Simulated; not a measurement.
# Simulated STM of Nb(100)-(2x1)-Mn, top site, part 2 of 3

What would an STM show on Nb(100)-(2x1)-Mn, top site at several biases?

Plane-wave DFT, PBE, built-in PAW (the session's first sound run).

So far, work function, upper face (eV): step 2 (relaxing the slab) 3.42.

### 3. Band densities for the images

This step: plane-wave DFT, PBE, built-in PAW; Tersoff-Hamann images.

In the Tersoff-Hamann model the current follows the density of the states between the Fermi level and the bias, at the tip's place. That density is a faint tail, so the mesh is dense, empty bands are added and converged tightly, and narrow windows give the spectrum.

Contents of input.yaml:

```yaml
crystal:
  lattice:
    - [6.6, 0.0, 0.0]
    - [0.0, 3.3, 0.0]
    - [0.0, 0.0, 26.6900058252]
  atoms:
    - { symbol: Nb, position: [0.0, 0.0, 0.3184712681] }
    - { symbol: Nb, position: [0.5, 0.0, 0.3184712681] }
    - { symbol: Nb, position: [0.25, 0.5, 0.3802921613] }
    - { symbol: Nb, position: [0.75, 0.5, 0.3802921613] }
    - { symbol: Nb, position: [0.0, 0.0, 0.4419470018] }
    - { symbol: Nb, position: [0.5, 0.0, 0.4422444777] }
    - { symbol: Nb, position: [0.2518870679, 0.5, 0.5050303925] }
    - { symbol: Nb, position: [0.7481129321, 0.5, 0.5050303925] }
    - { symbol: Nb, position: [0.0, 0.0, 0.5647014911] }
    - { symbol: Nb, position: [0.5, 0.0, 0.5594074767] }
    - { symbol: Mn, position: [0.0, 0.0, 0.6565664052], spin: 3.5 }
magnetization:
  spin_polarized: true
kpoints:
  mp_grid: { grid: [10, 18, 1] }
hamiltonian:
  xc: pbe
scf:
  occupations: { method: fermi_dirac, width: 0.05 }
  convergence: { dr2_threshold: 1.0e-09 }
  n_extra_bands: 23
efield:
  axis: 3
  dipole_correction: true
  ramp_position: 0.97
  ramp_width: 0.06
output:
  band_densities:
    - { e_range: [-0.05, 0] }
    - { e_range: [-0.4, 0] }
    - { e_range: [-1.2, 0] }
    - { e_range: [0, 0.05] }
    - { e_range: [0, 0.4] }
    - { e_range: [0, 1.2] }
    - { e_range: [-2.0, -1.8] }
    - { e_range: [-1.8, -1.6] }
    - { e_range: [-1.6, -1.4] }
    - { e_range: [-1.4, -1.2] }
    - { e_range: [-1.2, -1.0] }
    - { e_range: [-1.0, -0.8] }
    - { e_range: [-0.8, -0.6] }
    - { e_range: [-0.6, -0.4] }
    - { e_range: [-0.4, -0.2] }
    - { e_range: [-0.2, 0.0] }
    - { e_range: [0.0, 0.2] }
    - { e_range: [0.2, 0.4] }
    - { e_range: [0.4, 0.6] }
    - { e_range: [0.6, 0.8] }
    - { e_range: [0.8, 1.0] }
    - { e_range: [1.0, 1.2] }
    - { e_range: [1.2, 1.4] }
    - { e_range: [1.4, 1.6] }
    - { e_range: [1.6, 1.8] }
    - { e_range: [1.8, 2.0] }
  band_residual_tolerance: 0.0001
  dos: { projected: true, e_range: [-5, 4] }
  write_potential: true
  write_density: true
  volumetric_format: npy
```

The run is started by

```
$ dft run input.yaml --threads 4 --pin off --max-ram 6144MiB --backend cpu --events-out ev --progress --plain --runs-dir out
```

Numbers of over 12 decimals in the logs are rounded to 6 here.

Output:

```text
[...]
Crystal: 11 atoms, lattice volume = 581.308 Å³
Basis set: ecut = 420 eV, 11405 PW (Γ)
Bands: 96, of which v1, the nominal top of the filled ones, is band 73 counted from 1 (72 counted from 0)
Symmetry: 4 space group operations
k-points: 60 of 180
[...]
Starting moments: Σ|m| = 3.5 μB on 1 of 11 sites
[...]
SCF iter   1: F=—  HF=-49425.269278 eV  |F-HF|=—  |Δ(HF+E_count)|=         —  Δρ=3.25e-2 (↑3.25e-2 ↓3.22e-2)  dr2=1.46e2  dr2_m=1.53e0  M=4.544 μB ∫|m|=4.919 μB  β_m=1.00  ethr=3.10e-3  p=-0.000 e·Å  D=-1.87e-8 V/Å  ΔV_dip=0.00 eV  dr2_dipole=2.09e-1  V_vac-E_F(+/−)=6.50/6.50 eV  ⟨swp⟩=9.7  Hψ=56159  notcnv=0  defer=137
[...]
SCF iter  18: F=-49413.022127 eV  HF=-49413.022127 eV  |F-HF|=1.46e-11  |Δ(HF+E_count)|=  8.00e-10  Δρ=1.40e-7 (↑1.40e-7 ↓1.06e-7)  dr2=1.76e-10  dr2_m=6.08e-11  M=3.744 μB ∫|m|=5.538 μB  ethr=1.00e-12  p=0.034 e·Å  D=1.06e-2 V/Å  ΔV_dip=-0.28 eV  dr2_dipole=2.38e-13  V_vac-E_F(+/−)=3.44/3.72 eV  ⟨swp⟩=20.4  Hψ=60100  notcnv=0
SCF 1 converged in 18 iterations: F = -49413.022127 eV  dr2 = 1.76e-10
[...]
WARN: The input density's exchange-correlation potential varies sharply where the density is thin. Do not read a vacuum level from v_tot or v_xc, or from such a field of the output density. On a cell that repeats whose density bears no net charge and no dipole along the vacuum's axis use v_es (v_loc + v_h of the components); under efield.dipole_correction with no amplitude use v_es + v_field, which holds any external [...]
NSCF: frozen V_eff on 44 k-points
efield: sawtooth ramp at fractional position 0.9700 (kept from the solve that this one continues, or follows in the run), width 0.0600; the density the first Hamiltonian is built on has a dipole p = 0.034 e·Å; the dipole correction subtracts the counter field D = 1.06e-2 V/Å, which shifts the + side's vacuum level by -0.28 eV against the − side's; the planar-averaged density in the ramp window peaks in size at 7.3e-7 e/Å³
SCF converged after 18 iterations
Magnetization: 3.7437 μB (74.3719 up, 70.6281 down)
Absolute magnetization: 5.5399 μB (∫|ρ↑−ρ↓|, with the PAW one-centre terms)
[...]
Per-site moments (μB) at R_I (Å): [(0.016428, 1.178877), (-0.00678311, 1.178877), (-0.00875998, 1.177823), (-0.00875998, 1.177823), (0.028439, 1.177823), (0.021887, 1.179713), (0.039209, 1.130461), (0.039209, 1.130461), (-0.418254, 1.011398), (-0.064436, 1.130461), (3.763983, 1.011398)]
Free energy (F): -49413.022127 eV
[...]
Internal energy: -49412.906702 eV  (E = F + TS)
E sigma→0 (E₀):  -49412.964415 eV
Entropy (-TS):   -0.115425 eV (-10.493 meV/atom)
Fermi energy:    3.688451 eV
Dipole field:    D = 0.010557 V/Å  (p = 0.033914 e·Å, saw-weighted, corrected)
Work function:   Φ+ = 3.4365 eV   Φ− = 3.7183 eV
[...]
--- Band table (eV; the first three rows and the last of 120) ---
  k-point 0 ↑: bands = [... 69 lower, 3.3109, 3.6035, 3.7541, 3.8702, 3.8706, 4.0902, 4.0905, 4.1067, ... 19 higher]
  k-point 1 ↑: bands = [... 69 lower, 3.5997, 3.6182, 3.7056, 3.7853, 3.8211, 3.8985, 4.1193, 4.1280, ... 19 higher]
  k-point 2 ↑: bands = [... 69 lower, 3.5564, 3.5630, 3.5755, 3.6155, 3.7502, 3.9374, 4.0883, 4.1826, ... 19 higher]
  k-point 59 ↓: bands = [... 69 lower, 3.5706, 3.6755, 3.9036, 3.9436, 4.0141, 4.0180, 4.1062, 4.5657, ... 19 higher]
--- Band densities, each state counted as filled ---
  window                                       electrons  max residual (eV)  cut levels
  e_range: [-0.05, 0]                0.261111 + 0.333333             2.7e-6           0
  e_range: [-0.4, 0]                 2.727778 + 3.361111             3.1e-6           0
  e_range: [-1.2, 0]                 8.700000 + 9.355556             3.1e-6           0
  e_range: [0, 0.05]                 0.433333 + 0.388889             4.1e-6           0
  e_range: [0, 0.4]                  2.694444 + 3.172222             6.9e-6           0
  e_range: [0, 1.2]                  7.816667 + 9.527778             3.5e-5           1
  e_range: [-2, -1.8]                1.455556 + 1.044444             2.5e-6           0
  e_range: [-1.8, -1.6]              1.316667 + 1.655556             2.5e-6           0
  e_range: [-1.6, -1.4]              1.855556 + 1.838889             2.0e-6           0
  e_range: [-1.4, -1.2]              1.616667 + 1.816667             1.8e-6           0
  e_range: [-1.2, -1]                1.694444 + 1.777778             2.9e-6           0
  e_range: [-1, -0.8]                1.483333 + 1.255556             3.0e-6           0
  e_range: [-0.8, -0.6]              1.483333 + 1.438889             2.9e-6           0
  e_range: [-0.6, -0.4]              1.311111 + 1.522222             3.1e-6           0
  e_range: [-0.4, -0.2]              1.450000 + 1.772222             3.1e-6           0
  e_range: [-0.2, 0]                 1.277778 + 1.588889             3.1e-6           0
  e_range: [0, 0.2]                  1.466667 + 1.588889             6.9e-6           0
  e_range: [0.2, 0.4]                1.227778 + 1.583333             6.8e-6           0
  e_range: [0.4, 0.6]                1.416667 + 1.600000             3.4e-5           0
  e_range: [0.6, 0.8]                1.361111 + 1.638889             3.5e-5           0
  e_range: [0.8, 1]                  1.266667 + 1.850000             3.3e-5           0
  e_range: [1, 1.2]                  1.077778 + 1.266667             3.0e-5           1
  e_range: [1.2, 1.4]                0.850000 + 1.094444             3.4e-5           1
  e_range: [1.4, 1.6]                1.088889 + 1.711111             3.5e-5           0
  e_range: [1.6, 1.8]                1.522222 + 1.461111             3.4e-5           0
  e_range: [1.8, 2]                  1.494444 + 1.688889             3.4e-5           0
```

Wall time 9.6 min (4 threads of Arm Neoverse V2, shared host); peak memory 4.3 GiB; 38 min of CPU time.

In the SCF lines HF is the Harris–Foulkes energy and dr2 the Hartree energy of the density residual, in eV; the loop may stop once dr2 is under the threshold and the program's other checks hold. Hψ counts applications of the Hamiltonian.

Numbers from this step:

```
energy at zero smearing        : -49412.9644 eV
total moment                   : 3.744 μB
work function, upper face      : 3.437 eV
dipole along the normal        : 0.03391 e·Å
decay constant at -0.05 V      : 1.011 Å⁻¹
decay constant at -0.4 V       : 1.023 Å⁻¹
decay constant at -1.2 V       : 1.066 Å⁻¹
decay constant at +0.05 V      : 1.045 Å⁻¹
decay constant at +0.4 V       : 1.017 Å⁻¹
decay constant at +1.2 V       : 0.8548 Å⁻¹
step between the vacuum levels : -0.2818 eV
```

Tip height over the top atom over a1 and a2. Constant current at the density 1.697e-05 e/Å^3, sample bias +0.05 V, tip polarisation 0.4 along the up spin.

Ten even steps from '0' (1.69 Å) to '9' (3.36 Å):
```
99998765421001356789999
99998765421001356789999
99998765421001356789999
99998765420001356788999
99998765420001356788999
99998765420001346788999
99998765420001346788999
99998765420001346788999
99998765420001346788999
99998765420001346788999
99998765420001346788999
99998765420001346788999
99998765420001346788999
99998765420001346788999
99998765420001346788999
99998765420001346788999
99998765420001346788999
99998765420001346788999
99998765420001356788999
99998765420001356788999
99998765421001356789999
99998765421001356789999
99998765421001356789999
99998765421001356789999
```
Columns: a1 from 0 to 0.978; rows upwards: a2 from 0 to 0.958.

Tip height over the top atom over a1 and a2. Constant current at the density 2.861e-07 e/Å^3, sample bias +0.05 V.

Values in Å, 12 rows by 16 columns, each cell a mean:
```
5.22 5.20 5.15 5.06 4.95 4.81 4.68 4.58 4.56 4.64 4.76 4.91 5.03 5.12 5.19 5.22
5.22 5.20 5.15 5.06 4.95 4.81 4.68 4.57 4.56 4.64 4.76 4.91 5.03 5.12 5.19 5.22
5.22 5.20 5.14 5.06 4.95 4.81 4.68 4.57 4.56 4.64 4.76 4.90 5.03 5.12 5.19 5.22
5.22 5.20 5.14 5.06 4.95 4.81 4.68 4.57 4.56 4.64 4.76 4.90 5.02 5.12 5.18 5.21
5.22 5.20 5.14 5.06 4.95 4.81 4.68 4.57 4.56 4.64 4.76 4.90 5.02 5.12 5.18 5.21
5.22 5.20 5.14 5.06 4.95 4.81 4.68 4.57 4.56 4.64 4.76 4.90 5.02 5.11 5.18 5.21
5.22 5.20 5.14 5.06 4.95 4.81 4.68 4.57 4.56 4.64 4.76 4.90 5.02 5.11 5.18 5.21
5.22 5.20 5.14 5.06 4.95 4.81 4.68 4.57 4.56 4.64 4.76 4.90 5.02 5.12 5.18 5.21
5.22 5.20 5.14 5.06 4.95 4.81 4.68 4.57 4.56 4.64 4.76 4.90 5.03 5.12 5.19 5.21
5.22 5.20 5.14 5.06 4.95 4.81 4.68 4.57 4.56 4.64 4.76 4.90 5.03 5.12 5.19 5.22
5.22 5.20 5.15 5.06 4.95 4.81 4.68 4.57 4.56 4.64 4.76 4.91 5.03 5.12 5.19 5.22
5.22 5.20 5.15 5.06 4.95 4.81 4.68 4.58 4.56 4.64 4.76 4.91 5.03 5.12 5.19 5.22
```
Columns: a1 from 0 to 0.978; rows upwards: a2 from 0 to 0.958.

Tip height over the top atom over a1 and a2. Constant current at the density 8.357e-04 e/Å^3, sample bias +1.2 V, tip polarisation 0.4 along the up spin.

Ten even steps from '0' (1.74 Å) to '9' (3.40 Å):
```
99998765421012356789999
99998765421012356788999
99998765421012356788999
99998765421012356788999
99998765421001346788999
99998765421001346788999
99998765421001346788999
99998765320001346788999
99988765320001345788999
99988765320001345778999
99988765320001245778999
99988765320001245778999
99988765320001245778999
99988765320001345778999
99988765320001345788999
99998765320001346788999
99998765421001346788999
99998765421001346788999
99998765421001346788999
99998765421012356788999
99998765421012356788999
99998765421012356788999
99998765421012356789999
99998765431012356789999
```
Columns: a1 from 0 to 0.978; rows upwards: a2 from 0 to 0.958.

Tip height over the top atom over a1 and a2. Constant current at the density 2.352e-07 e/Å^3, sample bias -0.05 V.

Values in Å, 12 rows by 16 columns, each cell a mean:
```
5.24 5.22 5.16 5.07 4.94 4.78 4.63 4.49 4.47 4.57 4.72 4.89 5.03 5.13 5.20 5.23
5.24 5.22 5.16 5.07 4.94 4.78 4.63 4.49 4.47 4.58 4.72 4.89 5.03 5.13 5.20 5.24
5.24 5.22 5.16 5.07 4.94 4.78 4.63 4.49 4.47 4.58 4.73 4.89 5.03 5.13 5.21 5.24
5.24 5.22 5.16 5.07 4.94 4.79 4.63 4.50 4.48 4.58 4.73 4.89 5.03 5.13 5.21 5.24
5.25 5.22 5.16 5.07 4.95 4.79 4.63 4.50 4.48 4.58 4.73 4.89 5.03 5.13 5.21 5.24
5.25 5.22 5.16 5.07 4.95 4.79 4.63 4.50 4.48 4.58 4.73 4.90 5.03 5.13 5.21 5.24
5.25 5.22 5.16 5.07 4.95 4.79 4.63 4.50 4.48 4.58 4.73 4.89 5.03 5.13 5.21 5.24
5.24 5.22 5.16 5.07 4.95 4.79 4.63 4.50 4.48 4.58 4.73 4.89 5.03 5.13 5.21 5.24
5.24 5.22 5.16 5.07 4.94 4.78 4.63 4.49 4.47 4.58 4.73 4.89 5.03 5.13 5.21 5.24
5.24 5.22 5.16 5.07 4.94 4.78 4.63 4.49 4.47 4.58 4.73 4.89 5.03 5.13 5.20 5.24
5.24 5.22 5.16 5.07 4.94 4.78 4.63 4.49 4.47 4.58 4.72 4.89 5.03 5.13 5.20 5.24
5.24 5.22 5.16 5.07 4.94 4.78 4.63 4.49 4.47 4.57 4.72 4.89 5.03 5.13 5.20 5.23
```
Columns: a1 from 0 to 0.978; rows upwards: a2 from 0 to 0.958.

Density over a1 and a2. Constant height 5 Å over the top atom, sample bias +0.4 V, tip polarisation 0.4 along the up spin.

Values in units of 1e-6 e/Å³, 12 rows by 16 columns, each cell a mean:
```
2.6 2.5 2.3 2.0 1.6 1.3 1.1 1.0 0.9 1.0 1.2 1.5 1.8 2.2 2.4 2.6
2.6 2.5 2.3 2.0 1.6 1.3 1.1 1.0 0.9 1.0 1.2 1.5 1.8 2.2 2.4 2.6
2.6 2.5 2.2 1.9 1.6 1.3 1.1 1.0 0.9 1.0 1.2 1.5 1.8 2.1 2.4 2.6
2.6 2.5 2.2 1.9 1.6 1.3 1.1 1.0 0.9 1.0 1.2 1.5 1.8 2.1 2.4 2.6
2.6 2.5 2.2 1.9 1.6 1.3 1.1 0.9 0.9 1.0 1.2 1.5 1.8 2.1 2.4 2.5
2.6 2.5 2.2 1.9 1.6 1.3 1.1 0.9 0.9 1.0 1.2 1.5 1.8 2.1 2.4 2.5
2.6 2.5 2.2 1.9 1.6 1.3 1.1 0.9 0.9 1.0 1.2 1.5 1.8 2.1 2.4 2.5
2.6 2.5 2.2 1.9 1.6 1.3 1.1 0.9 0.9 1.0 1.2 1.5 1.8 2.1 2.4 2.5
2.6 2.5 2.2 1.9 1.6 1.3 1.1 1.0 0.9 1.0 1.2 1.5 1.8 2.1 2.4 2.6
2.6 2.5 2.3 2.0 1.6 1.3 1.1 1.0 0.9 1.0 1.2 1.5 1.8 2.2 2.4 2.6
2.6 2.5 2.3 2.0 1.6 1.3 1.1 1.0 0.9 1.0 1.2 1.5 1.8 2.2 2.4 2.6
2.6 2.5 2.3 2.0 1.6 1.3 1.1 1.0 0.9 1.0 1.2 1.5 1.8 2.2 2.4 2.6
```
Columns: a1 from 0 to 0.978; rows upwards: a2 from 0 to 0.958.

The local density of states 4 A over the top atom by energy, zero at the Fermi level; values in e/(Å³ eV):

```
energy (eV)  mean over the cell  over Mn (atom 11)
      -1.90              1.9e-5             3.8e-5
      -1.70              2.4e-5             5.0e-5
      -1.50              1.6e-5             3.1e-5
      -1.30              4.8e-6             1.0e-5
      -1.10              5.9e-6             1.1e-5
      -0.90              8.9e-6             1.9e-5
      -0.70              1.5e-5             3.0e-5
      -0.50              1.9e-5             3.6e-5
      -0.30              3.3e-5             6.5e-5
      -0.10              4.2e-5             7.9e-5
      -0.03              3.7e-5             6.9e-5
       0.03              4.7e-5             9.0e-5
       0.10              4.2e-5             7.8e-5
       0.30              3.4e-5             5.7e-5
       0.50              5.6e-5             1.1e-4
       0.70              1.2e-4             1.9e-4
       0.90              1.6e-4             2.5e-4
       1.10              3.0e-4             5.2e-4
       1.30              2.7e-4             5.1e-4
       1.50              6.3e-4            0.00112
       1.70              9.5e-4            0.00158
       1.90              9.4e-4            0.00161
```

Spin polarisation of the vacuum states at 4 A against energy, zero at the Fermi level:

```
energy (eV)  mean over the cell  over Mn (atom 11)
      -1.90               0.843              0.836
      -1.70              -0.373             -0.390
      -1.50              -0.307             -0.308
      -1.30              0.0867             0.0284
      -1.10               0.277              0.215
      -0.90               0.269              0.211
      -0.70              0.0559             -0.111
      -0.50             -0.0776             -0.167
      -0.30              -0.103             -0.105
      -0.10              -0.287             -0.317
      -0.03              -0.287             -0.292
       0.03              -0.268             -0.288
       0.10              -0.458             -0.510
       0.30             -0.0792             -0.215
       0.50               0.444              0.481
       0.70               0.256              0.434
       0.90               0.283              0.560
       1.10               0.485              0.598
       1.30               0.199              0.240
       1.50              -0.149            -0.0695
       1.70              0.0603             0.0545
       1.90             -0.0229            -0.0652
```

States from 0 to 1.2 eV. Planar mean of the window's density against height over the top atom:

```
height over the top atom (Å)  planar mean of the window's density (e/Å³)
                        1.50                                     0.00927
                        1.75                                     0.00621
                        2.00                                     0.00413
                        2.25                                     0.00273
                        2.50                                     0.00180
                        2.75                                     0.00119
                        3.00                                      7.8e-4
                        3.25                                      5.1e-4
                        3.50                                      3.4e-4
                        3.75                                      2.2e-4
                        4.00                                      1.4e-4
                        4.25                                      9.3e-5
                        4.50                                      6.1e-5
                        4.75                                      3.9e-5
                        5.00                                      2.6e-5
                        5.25                                      1.7e-5
                        5.50                                      1.1e-5
                        5.75                                      7.0e-6
                        6.00                                      4.6e-6
                        6.25                                      3.0e-6
                        6.50                                      1.9e-6
                        6.75                                      1.3e-6
                        7.00                                      8.3e-7
                        7.25                                      5.4e-7
```

Projected DOS per atom over height of the atomic layer and energy from the Fermi level. Layers: Nb2 Nb2 Nb2 Nb2 Nb2 Mn from below.

Values in states/eV, 22 rows by 6 columns, each cell a mean:
```
0.64 1.24 1.33 1.22 0.85 0.62
1.43 1.14 1.02 0.81 1.04 0.66
2.04 0.95 1.23 0.62 1.45 1.28
1.51 0.59 0.85 0.50 1.35 2.56
1.14 0.47 0.59 0.41 1.45 2.78
1.81 0.66 0.71 0.59 1.97 2.90
2.65 0.89 0.65 0.79 1.28 1.47
2.18 1.02 0.74 1.05 1.25 1.10
1.87 1.09 1.17 1.24 1.84 1.10
1.72 0.97 1.28 1.10 1.48 0.66
1.75 1.22 1.45 1.26 1.64 0.50
1.65 1.74 1.87 1.86 1.70 0.53
1.32 1.50 1.01 1.48 1.48 0.86
1.24 1.48 1.08 1.47 1.39 1.02
1.23 1.32 1.22 1.18 1.02 3.70
1.30 1.54 1.25 1.27 1.22 7.22
0.72 1.20 1.49 1.27 1.05 2.24
0.44 0.96 1.18 1.05 0.60 0.69
0.17 0.26 0.25 0.27 0.22 0.11
0.17 0.21 0.17 0.20 0.19 0.07
0.05 0.11 0.13 0.11 0.06 0.02
0.04 0.09 0.11 0.09 0.04 0.01
```
Columns: height of the atomic layer (Å) from 8.5 to 17.5 (not evenly spaced); rows upwards: energy from the Fermi level (eV) from -4.97 to 2.66.

Site moment by atom:

```
atom  site moment (μB)
 Nb1              0.02
 Nb2             -0.01
 Nb3             -0.01
 Nb4             -0.01
 Nb5              0.03
 Nb6              0.02
 Nb7              0.04
 Nb8              0.04
 Nb9             -0.42
Nb10             -0.06
Mn11              3.76
```

Spin density in the ca plane at fractional y = 0.000, with atoms of Nb and Mn within 0.2 Å of it.

Values in e/Å³, 10 rows by 16 columns, each cell a mean:
```
 0.0  0.0  0.0  0.0  0.0  0.0 -0.1 -0.1  0.1  2.2  0.2  0.0  0.0  0.0  0.0  0.0
 0.0  0.0  0.0  0.0  0.0  0.0  0.0  0.0  0.0  0.2  0.0  0.0  0.0  0.0  0.0  0.0
 0.0  0.0  0.0  0.0  0.0  0.0  0.0  0.0  0.0  0.0  0.0  0.0  0.0  0.0  0.0  0.0
 0.0  0.0  0.0  0.0  0.0  0.0  0.0  0.0  0.0  0.0  0.0  0.0  0.0  0.0  0.0  0.0
 0.0  0.0  0.0  0.0  0.0  0.0  0.0  0.0  0.0  0.0  0.0  0.0  0.0  0.0  0.0  0.0
 0.0  0.0  0.0  0.0  0.0  0.0  0.0  0.0  0.0  0.0  0.0  0.0  0.0  0.0  0.0  0.0
 0.0  0.0  0.0  0.0  0.0  0.0  0.0  0.0  0.0  0.0  0.0  0.0  0.0  0.0  0.0  0.0
 0.0  0.0  0.0  0.0  0.0  0.0  0.0  0.0  0.0  0.0  0.0  0.0  0.0  0.0  0.0  0.0
 0.0  0.0  0.0  0.0  0.0  0.0  0.0 -0.1  0.0  0.3  0.1  0.0  0.0  0.0  0.0  0.0
 0.0  0.0  0.0  0.0  0.0  0.0 -0.1 -0.1  0.2  3.5  0.2  0.0  0.0  0.0  0.0  0.0
```
Columns run along c (16.0 Å, from fractional 0.31 to 0.91 of the cell), rows up along a (6.6 Å). Atoms in or near the plane, at fractional coordinates: Nb at (0.32, 0.00), Nb at (0.32, 0.50), Nb at (0.44, 0.00), Nb at (0.44, 0.50), Nb at (0.56, 0.00), Nb at (0.56, 0.50), Mn at (0.66, 0.00).

(Continued in part 3 of 3.)

[Logs are printed without paths, hosts, clocks, repeated set-up lines and the standing remarks that a program may print on its own settings, such as how far it seeks lower states.]

[Hosts, paths, dates, database ids (printed as entryN), source tags and the programs' standing remarks are cut or masked in the printed files.]
